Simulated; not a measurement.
# PtSSe/PtSSe (1T bilayer): band edges against the vacuum level

Aim: where the band edges of PtSSe/PtSSe (1T bilayer) lie below the vacuum, level by level.

Program: an electronic-structure code. Level of theory: density functionals and G0W0, plane waves, PAW, Coulomb interaction cut off across the vacuum. Results are calculated unless marked as measured.

Most raw output is cut from this account.

## (1) Starting point

The cell holds 6 atoms: 2 Pt, 2 S and 2 Se. Its edges and angles: a = 3.594 Å, b = 3.594 Å, c = 38.100 Å, α = 90.0°, β = 90.0°, γ = 120.0°. Regions: layer 1 (PtSSe), 3 atoms (1 Pt, 1 S and 1 Se); layer 2 (PtSSe), 3 atoms (1 Pt, 1 S and 1 Se). Vacuum lies along c.

The structure was relaxed with PBEsol-D3(BJ). In the band run's own cell and settings the largest force is 0.11 eV/Å. The runs that relaxed it are not among those shown. Spin-orbit coupling is left out unless a step names it. The Coulomb interaction is cut off across the vacuum.

## (2) PBEsol, 6×6×1 mesh

The cheap functional maps the bands first; the places of the edges decide which points the dearer methods must see.

This step: DFT, PBEsol, plane waves, PAW; PAW set soft_1.

Input file input.yaml:

```yaml
crystal:
  lattice:
    - [3.5939179393, 0.0, 0.0]
    - [-1.7969589697, 3.1124242346, 0.0]
    - [0.0, 0.0, 38.1]
  atoms:
    - { symbol: Pt, position: [0.0, 0.0, 0.4376916655] }
    - { symbol: S, position: [0.3333333333, 0.6666666667, 0.469094015] }
    - { symbol: Se, position: [0.6666666667, 0.3333333333, 0.4024793066] }
    - { symbol: Pt, position: [0.6666666667, 0.3333333333, 0.5623057712] }
    - { symbol: S, position: [0.0, 0.0, 0.5311928772] }
    - { symbol: Se, position: [0.3333333333, 0.6666666667, 0.5975206934] }
  periodic: [true, true, false]
kpoints:
  mp_grid: { grid: [6, 6, 1] }
  band_path:
    path:
      - [0, 0, 0]
      - [0.5, 0, 0]
      - [0.3333333333333, 0.3333333333333, 0]
      - [0, 0, 0]
    npoints: 10
hamiltonian:
  xc: pbesol
  pseudopotentials: { kind: paw, paw: { folder: soft_1 }, xc_functional: pbe }
scf:
  occupations: { method: fermi_dirac, width: 0.02 }
  n_extra_bands: 6
output:
  eigenvalues: true
  forces: true
  stress: true
  write_density: true
  write_potential: true
  elf: true
  volumetric_format: npy
```

Launch:

```sh
$ dft run input.yaml --threads 8 --pin off --max-ram 17510MiB --backend cpu --events-out ev --progress --plain --runs-dir out
```

The job ended after 7.8 s (8 threads of Arm Neoverse V1, shared host; peak memory 1.4 GiB; 59 s of CPU time).

This step gave:

| Quantity | Value |
| --- | --- |
| filled bands | 40 |
| gap | 0.4874 eV |
| valence top at | k = (0.067, 0.067, 0.000) |
| conduction bottom at | k = (0.267, 0.267, 0.000) |
| least direct gap | 1.182 eV |
| cell height | 38.1 Å |
| thickness between outer atoms | 7.431 Å |
| ionisation potential (top face) | 4.831 eV |
| electron affinity (top face) | 4.343 eV |

The gap is indirect, with the least direct gap 0.69 eV higher.

Planar mean of the electrostatic potential energy against height above the sheet's middle:

height above the sheet's middle (Å), planar mean of the electrostatic potential energy (eV) and a bar from the least value:
```
    -10.5       -0.1 ##############################
    -10.0       -0.1 ##############################
     -9.5       -0.1 ##############################
     -9.0       -0.1 ##############################
     -8.5       -0.1 ##############################
     -8.0       -0.1 ##############################
     -7.5       -0.1 ##############################
     -7.0       -0.1 ##############################
     -6.5       -0.1 ##############################
     -6.0       -0.1 ##############################
     -5.5       -0.3 #############################
     -5.0       -1.1 ############################
     -4.5       -4.7 ######################
     -4.0       -7.5 ##################
     -3.5       -8.8 ################
     -3.0      -14.4 #######
     -2.5      -18.5 
     -2.0      -17.2 ##
     -1.5      -13.5 ########
     -1.0      -10.9 ############
     -0.5       -4.8 ######################
      0.0       -1.4 ############################
      0.5       -4.5 #######################
      1.0      -10.7 #############
      1.5      -13.5 ########
      2.0      -17.2 ##
      2.5      -18.4 
      3.0      -14.2 #######
      3.5       -8.7 ################
      4.0       -7.4 ##################
      4.5       -4.6 ######################
      5.0       -1.0 ############################
      5.5       -0.2 ##############################
      6.0        0.0 ##############################
      6.5        0.1 ##############################
      7.0        0.1 ##############################
      7.5        0.1 ##############################
      8.0        0.1 ##############################
      8.5        0.1 ##############################
      9.0        0.1 ##############################
      9.5        0.1 ##############################
     10.0        0.1 ##############################
     10.5        0.1 ##############################
```

## (3) HSE06, 6×6×1 mesh

The screened hybrid is the usual rung above semilocal functionals: a quarter of exact exchange, cut off beyond a few ångström.

This step: DFT, HSE06, plane waves, PAW; PAW set soft_1.

Input file input.yaml:

```yaml
crystal:
  lattice:
    - [3.5939179393, 0.0, 0.0]
    - [-1.7969589697, 3.1124242346, 0.0]
    - [0.0, 0.0, 38.1]
  atoms:
    - { symbol: Pt, position: [0.0, 0.0, 0.4376916655] }
    - { symbol: S, position: [0.3333333333, 0.6666666667, 0.469094015] }
    - { symbol: Se, position: [0.6666666667, 0.3333333333, 0.4024793066] }
    - { symbol: Pt, position: [0.6666666667, 0.3333333333, 0.5623057712] }
    - { symbol: S, position: [0.0, 0.0, 0.5311928772] }
    - { symbol: Se, position: [0.3333333333, 0.6666666667, 0.5975206934] }
  periodic: [true, true, false]
kpoints:
  mp_grid: { grid: [6, 6, 1] }
  band_path:
    path:
      - [0.0, 0.0, 0.0]
      - [0.5, 0.0, 0.0]
      - [0.3333333333, 0.3333333333, 0.0]
      - [0.0666666667, 0.0666666667, 0.0]
      - [0.2666666667, 0.2666666667, 0.0]
      - [0.1, 0.1, 0.0]
    npoints: 1
hamiltonian:
  xc: hse06
  pseudopotentials: { kind: paw, paw: { folder: soft_1 } }
scf:
  occupations: { method: fixed }
  n_extra_bands: 6
output:
  eigenvalues: true
```

Wall time 2.3 min (8 threads); peak memory 7.3 GiB; 17 min of CPU time.

This step gave:

- gap: 1.122 eV
- valence top at: k = (0.067, 0.067, 0.000)
- conduction bottom at: k = (0.267, 0.267, 0.000)
- least direct gap: 1.806 eV
- cell height: 38.1 Å
- thickness between outer atoms: 7.431 Å
- ionisation potential (top face): 5.258 eV
- electron affinity (top face): 4.136 eV
- exact-exchange fraction: 0.25

The gap stands +0.63 eV against PBEsol.

## (4) G0W0@PBEsol, 294 bands, 6×6×1 mesh

G0W0 replaces the xc potential by the self-energy, built once from these orbitals. Only a window of levels is corrected, while the sums run over the empty bands that the input names. This step takes PAW set soft_1 files.

This step: G0W0 on PBEsol, plane waves, PAW; PAW set soft_1.

Input file input.yaml:

```yaml
crystal:
  lattice:
    - [3.5939179393, 0.0, 0.0]
    - [-1.7969589697, 3.1124242346, 0.0]
    - [0.0, 0.0, 38.1]
  atoms:
    - { symbol: Pt, position: [0.0, 0.0, 0.4376916655] }
    - { symbol: S, position: [0.3333333333, 0.6666666667, 0.469094015] }
    - { symbol: Se, position: [0.6666666667, 0.3333333333, 0.4024793066] }
    - { symbol: Pt, position: [0.6666666667, 0.3333333333, 0.5623057712] }
    - { symbol: S, position: [0.0, 0.0, 0.5311928772] }
    - { symbol: Se, position: [0.3333333333, 0.6666666667, 0.5975206934] }
  periodic: [true, true, false]
kpoints:
  mp_grid: { grid: [6, 6, 1] }
hamiltonian:
  xc: pbesol
  pseudopotentials: { kind: paw, paw: { folder: soft_1 }, xc_functional: pbe }
scf:
  occupations: { method: fixed }
gw:
  n_empty_bands: 254
  ecut_chi: 41
  qp_bands: [v2, c2]
  qp_kpoints: band_edges
  screening: { model: contour_deformation }
```

It took 97 s on 8 threads; peak memory 4.9 GiB.

Numbers from this step:

| Item | Value |
| --- | --- |
| bands summed | 294 |
| plane waves in the screening matrix | 225 |
| G0W0 gap on the mesh | 1.291 eV |
| k of the valence top | 0, 0.1667, 0 |
| k of the conduction bottom | 0.3333, 0.3333, 0 |
| starting gap on the mesh | 0.7730 eV |
| least direct G0W0 gap on the computed points | 1.677 eV |

The gap on the mesh goes from 0.77 eV to 1.29 eV, a correction of +0.52 eV. Between the two edge states, bare exchange in place of the xc potential would open the gap by 4.89 eV, and correlation takes back 4.38 eV. The start differs from the 0.49 eV found before because this mesh misses an edge.

## (5) G0W0@PBEsol, 668 bands, 6×6×1 mesh

Another rung: the empty bands reach about as high as the screening cutoff, so the two stay in balance.

input.yaml: that of step 4 with these lines changed.

```diff
@@ -20,5 +20,6 @@
   occupations: { method: fixed }
+  convergence: { dr2_threshold: 1.0e-10 }
 gw:
-  n_empty_bands: 254
-  ecut_chi: 41
+  n_empty_bands: 628
+  ecut_chi: 75.0
   qp_bands: [v2, c2]
```

Elapsed: 10 min, on 8 threads; peak memory 14 GiB.

Numbers from this step:

```yaml
bands_summed: 668
plane_waves_in_the_screening_matrix: 671
g0w0_gap_on_the_mesh: 1.368 eV
k_of_the_valence_top: 0, 0.1667, 0
k_of_the_conduction_bottom: 0.3333, 0.3333, 0
starting_gap_on_the_mesh: 0.7729 eV
least_direct_g0w0_gap_on_the_computed_points: 1.732 eV
```

Against the run with 6×6×1 mesh, 254 empty bands, screening to 41 eV, PAW set soft_1 files, the gap moves by +0.08 eV.

## (6) Edges on one scale

Energies in eV below the vacuum level of the top face. Times are wall times on 8 threads of Arm Neoverse V1, shared host, good to a factor of about two.

```csv
level,mesh,ionisation potential,electron affinity,difference,time
PBEsol,6×6×1,4.83,4.34,0.49,7.8 s
HSE06,6×6×1,5.26,4.14,1.12,2.3 min
"G0W0@PBEsol, 294 bands",6×6×1,4.82,3.52,1.29,97 s
"G0W0@PBEsol, 668 bands",6×6×1,5.13,3.76,1.37,10 min
```

## (7) Summary of results

```yaml
pbesol: IP 4.83 eV, EA 4.34 eV
hse06: IP 5.26 eV, EA 4.14 eV
g0w0_pbesol_668_bands_short_of_the_band_limit: IP 5.13 eV, EA 3.76 eV
estimated_g0w0_limit: IP 5.37 eV, EA 3.94 eV
known_limits: not at the basis limit; coarse mesh for a sheet; no spin polarisation; d states lean on the start; no spin-orbit coupling
```

In words: From 294 to 668 bands the ionisation potential grows by +0.31 eV while the gap changes by +0.08 eV. A line in one over the bands estimates limits of 5.37 eV and 3.94 eV. The sheet has a dipole: the vacuum levels of its two faces differ (by 0.14 eV in one of the runs), so the bottom face's values shift. The 6×6×1 mesh misses a band edge: over a band path and the mesh of a run apart the PBEsol gap is 0.49 eV, so the G0W0 gap over the zone may lie about 0.29 eV below its value on the mesh. Absolute G0W0 levels, the valence edge above all, usually converge more slowly with bands than the gap, and all values hold for this one mesh. The mesh in the plane is coarse for a sheet; gap and any exciton binding can still move on denser ones. The runs have no spin polarisation. For a closed low-spin shell that is the natural state; where a d or f shell is open it is a constraint, and the gap is then not the crystal's own. With d states at the gap, one-shot GW leans hard on its start. The many-body steps are scalar-relativistic: spin-orbit coupling is not in them.

[Paths, hosts, dates, memory and timing lines, banners, echoed tables and standing remarks are left out of the program output.]

[Logs are printed without paths, hosts, clocks, repeated set-up lines and the standing remarks that a program may print on its own settings, such as how far it seeks lower states.]

[Runs of the session that timed out or met a known fault of the program may be left out.]

[Cells called generated may have been cut or substituted from an entry of the Crystallography Open Database or the Materials Project.]

[Hosts, paths, dates, database ids (printed as entryN), source tags and the programs' standing remarks are cut or masked in the printed files.]
